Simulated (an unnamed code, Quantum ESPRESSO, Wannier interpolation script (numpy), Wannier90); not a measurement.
# Turning the moments of free-standing triangular W monolayer, spacing 3.069 A, part 2 of 2

Aim: see how the Hall vector of free-standing triangular W monolayer, spacing 3.069 A follows the direction of the moments.

unnamed code; PBE, plane waves, spinors with spin–orbit coupling; Wannier interpolation.

So far. Step 4 (Interpolation on dense meshes): On the meshes from coarse to fine the spin Hall component z:xy at 300 K reads -0.273, -0.288 and -0.288 (hbar/e) e²/h. The last step changes it by under 1 %, so at the Fermi energy the sum has settled for this model. Step 5 (SCF on spinors, the unnamed code): The run ends ferromagnetic, in the typed pattern.

### Step 6. Wannier functions

Level of this step: PBE plane-wave DFT on spinors with spin-orbit coupling, norm-conserving fully relativistic potentials; Wannier functions (unnamed code).

The Wannier step is made anew for this run.

Trial orbitals: W 6s, W 6p and W 5d (18 spinor functions). The windows are counted from the Fermi energy of the run before: outer to 38.0 eV above it, frozen to 3.0 eV.

The input, input.yaml:

```yaml
crystal:
  lattice:
    - [3.069, 0.0, 0.0]
    - [-1.5345, 2.657832, 0.0]
    - [0.0, 0.0, 14.0]
  atoms:
    - { symbol: W, position: [0.0, 0.0, 0.5], spin: 1.0, spin_axis: [1.0, 0.0, 0.0] }
kpoints:
  mp_grid: { grid: [8, 8, 1] }
scf:
  occupations: { method: fermi_dirac, width: 0.05 }
  n_extra_bands: 14
  max_iter: 120
hamiltonian:
  xc: pbe
  pseudopotentials: { kind: nc_fr }
magnetization:
  noncollinear: true
  spin_orbit: true
basis:
  ecutwfc: 810.0
checkpoint:
  read: ck
  post_process_only: true
output:
  wannier:
    kmesh: [5, 5, 1]
    projections:
      - { species: W, l: s, shell: 6 }
      - { species: W, l: p, shell: 6 }
      - { species: W, l: d, shell: 5 }
    seedname: w
    disentanglement: { window: [-6.79, 36.92], frozen_window: [-6.79, 1.92] }
```

Started as:

```console
dft run input.yaml --threads 2 --pin off --max-ram 6144MiB --backend cpu --events-out ev --progress --plain --runs-dir out
```

Numbers of over 12 decimals in the logs are rounded to 6 here.

Output:

```text
[...]
W: the file doesn't list 6p, so it is added from the neutral free atom
[...]
Crystal: 1 atoms, lattice volume = 114.196 Å³
Basis set: ecut = 810 eV, 5939 PW (Γ)
Bands: 28, of which v1, the nominal top of the filled ones, is band 14 counted from 1 (13 counted from 0)
Symmetry: 4 space group operations + 4 with time reversal
[...]
k-points: 21 of 64
[...]
--- Band table (eV; the first three rows and the last of 21) ---
  k-point 0: bands = [... 10 lower, -2.5193, -1.2923, -1.2917, -1.0421, -0.5719, -0.5667, -0.4861, 0.1277, ... 10 higher]
  k-point 1: bands = [... 10 lower, -2.3531, -1.5153, -1.3083, -0.9840, -0.8841, -0.5058, -0.4170, -0.2847, ... 10 higher]
  k-point 2: bands = [... 10 lower, -2.1441, -1.9110, -1.6731, -1.5354, -1.3970, -0.2281, 0.3894, 0.7279, ... 10 higher]
  k-point 20: bands = [... 10 lower, -2.2644, -2.2288, -2.0728, -1.8435, -1.1365, -0.5275, -0.2453, 0.6641, ... 10 higher]
[key lines of the parts left out:]
Magnetization: |M| = 1.0596 μB,  M = (+1.0596, -0.0000, -0.0000) μB
Free energy (F): -2063.872017 eV
Fermi energy:    -1.084748 eV
```

The job ended after 5.2 min (2 threads of Arm Neoverse V2, shared host; peak memory 1.8 GiB).

The run wrote the overlaps, projections and energies for the next step.

### Step 7. Berry-phase sums

The script again builds its own model from the overlaps and sums it.

The input, berry.in:

```
seed = w
model = projections
fermi_energy = -1.08475
temperature = 300
threads = 2
electrons = 6
moments = 0.563 -0.000 -0.000
meshes = 60 60 1  130 130 1  195 195 1
reduce_mesh = true
outer_window = -6.79 36.58
frozen_window = -6.79 1.92
subspace_iterations = 15
spread_steps = 150
start = atomic
l_leaves_out = 2  # p shells of the metals
broadening = 0.05
plane = -0.5 -0.5 -0.0  1 0 0  0 1 0
plane_points = 61
node_window = 0.2
node_mesh = 14
tight_binding_limit = true
bands_file = bands.tsv
path = 0 0 0  0.5 3.4e-09 0  0.33333333 0.33333334 0  0 0 0
check_window = 1.5
```

Started as:

```console
python berry.py berry.in
```

Output:

```text
Wannier interpolation of Berry-phase quantities

 bands 148, functions 18, k-points 25 (5 5 1), neighbours 8
 states in the outer window: 116 to 138; frozen: 10 to 14
 subspace: Omega_I = 17.9367 A^2 after 15 iterations; least singular value of the projections 9.12e-02; spread descent 150 steps; share on the trial orbitals 0.9413
 total spread 24.0973 A^2
   n      centre (A)                     spread (A^2)
   1    0.2132   -0.6021    6.9884     1.3105
   2   -0.5870   -0.2556    6.9923     1.3216
   3    0.0962   -0.1323    7.9775     1.3768
   4   -0.1548   -0.0978    7.9828     1.3702
   5   -0.7589   -0.1036    7.0676     1.3660
   6    0.7517   -0.1113    7.0198     1.3273
[...]
sums are averaged over 8 operations of the point group (4 with time reversal)
 Fermi level of the model for 6 electrons at 300 K: -1.1331 eV (-48 meV from the typed one)

 bands on the path within 1.5 eV of the Fermi level: miss against the run's own, r.m.s. 21.8 meV, largest 126 meV (649 levels)
 model ready after 5 s

 anomalous Hall conductivity at the Fermi level (S/cm)
   mesh            T = 0: yz          zx          xy    |  T: yz          zx          xy       seconds   points summed
   60   60    1         -4.9         0.0         0.0  |        -6.9         0.0         0.0       0.9      3600
  130  130    1         -4.3         0.0         0.0  |        -6.7         0.0         0.0       1.1      4575
  195  195    1         -4.6         0.0         0.0  |        -6.7         0.0         0.0       2.4     10000
 mesh 60 60 1: spin Hall z:xy x:yz y:zx     162.9       0.3     125.2; orbital    1183.8    -346.0     347.1; Nernst  -0.017   0.000   0.000
 mesh 130 130 1: spin Hall z:xy x:yz y:zx     159.4       0.4     125.1; orbital    1148.4    -345.7     346.9; Nernst  -0.021   0.000   0.000
 mesh 195 195 1: spin Hall z:xy x:yz y:zx     163.4       0.4     125.0; orbital    1150.2    -345.7     347.1; Nernst  -0.021   0.000   0.000
 without the off-diagonal position elements, mesh 130 130 1, at T:        -0.7         0.0         0.0
 largest part removed by the averaging on the shifted mesh 60 60 1 (noise of model and mesh): ahc 13, shc 131, ohc 24

 at the Fermi level, T = 300 K: states below 6.000, density of states 3.161 /eV a cell
 anomalous Nernst conductivity yz zx xy (A/(m K)):    -0.021     0.000     0.000
 plasma energies xx yy zz (eV):    3.305    3.313    0.000
 spin moment of the model (muB):    1.055    0.000    0.000
 orbital moment about the atoms (muB):  -0.1605   0.0000   0.0000
 spin Hall conductivity ((hbar/e) S/cm); rows current, columns field
   x         0.0        0.0        0.0
             0.0        0.0        0.4
             0.0      -71.9        0.0
   y         0.0        0.0      -12.3
             0.0        0.0        0.0
           125.0        0.0        0.0
   z         0.0      163.4        0.0
          -175.0        0.0        0.0
             0.0        0.0        0.0
 orbital (atom-centred) Hall conductivity ((hbar/e) S/cm); rows current, columns field
   x         0.0        0.0        0.0
             0.0        0.0     -345.7
             0.0     -336.3        0.0
   y         0.0        0.0      345.0
             0.0        0.0        0.0
           347.1        0.0        0.0
   z         0.0     1150.2        0.0
         -1324.4        0.0        0.0
             0.0        0.0        0.0
[...]
curvature map on 61 x 61 points: largest |Omega| x y z (A^2)        4.2        2.9      991.4

 touching points of neighbouring bands within 0.2 eV: 0 found (0 s; the search isn't exhaustive)
    k (fractional)              lower band  E-EF (eV)  Chern number

 done after 10 s
```

Run time: 11 s. Hardware: 2 threads; peak memory 0.37 GiB.

Counting electrons on the dense mesh moves the Fermi energy by -48 meV from the typed one; the mesh and smearing of the self-consistent run and the miss of the model all enter. All sums of the script use the moved value.

The model follows the run's bands within 1.5 eV of the Fermi energy to 22 meV r.m.s. and 126 meV at worst, inside the 50 and 400 meV that were set as limits.

The magnetic point group allows no Hall current in the plane, so the Hall and Nernst sums vanish at every filling.

### Step 8. The runs together

```
                          run  Hall conductance, xy (e²/h)  miss along the path near the Fermi energy, r.m.s. (eV)  core-minutes
spin along (0.00, 0.00, 1.00)                        -2.32                                                  0.0240             –
spin along (1.00, 0.00, 0.00)                            0                                                  0.0218            13
```

### Step 9. Results

```
Hall conductance, xy, spin along (0.00, 0.00, 1.00) : -2.32 e²/h
Hall conductance, xy, spin along (1.00, 0.00, 0.00) : 0 e²/h
```

What this shows: The sheet's Hall conductance is -2.32 e²/h with the spin along the normal and 0 e²/h with it in the plane, where the symmetry of this direction forbids it at every filling. The key l_leaves_out is set in some of the runs alone, so the orbital Hall values in their logs rest on different operators. The free energy is lowest for spin along (1.00, 0.00, 0.00), by 3.7 meV a cell; on these meshes that difference is a rough guide at best. Only the intrinsic part is computed; wherever there are carriers, scattering adds side-jump and skew parts of either sign. The typed magnetic state was kept; it was not shown to be the lowest, and a real sample may order otherwise. The atoms were not relaxed.

[Logs and program files are shortened in this print: banners, set-up blocks, solver, clock and traceback lines can be left out without a mark of their own.]

[Logs are printed without paths, hosts, clocks, repeated set-up lines and the standing remarks that a program may print on its own settings, such as how far it seeks lower states.]

[Hosts, paths, dates, database ids (printed as entryN), source tags and the programs' standing remarks are cut or masked in the printed files.]

[Where a cell is said to come from a database of computed structures, the database is the Materials Project.]

[Lattice constants of own cells that a recipe calls measured were typed without a cited source.]

[This study's Quantum ESPRESSO runs used version 7.5.]
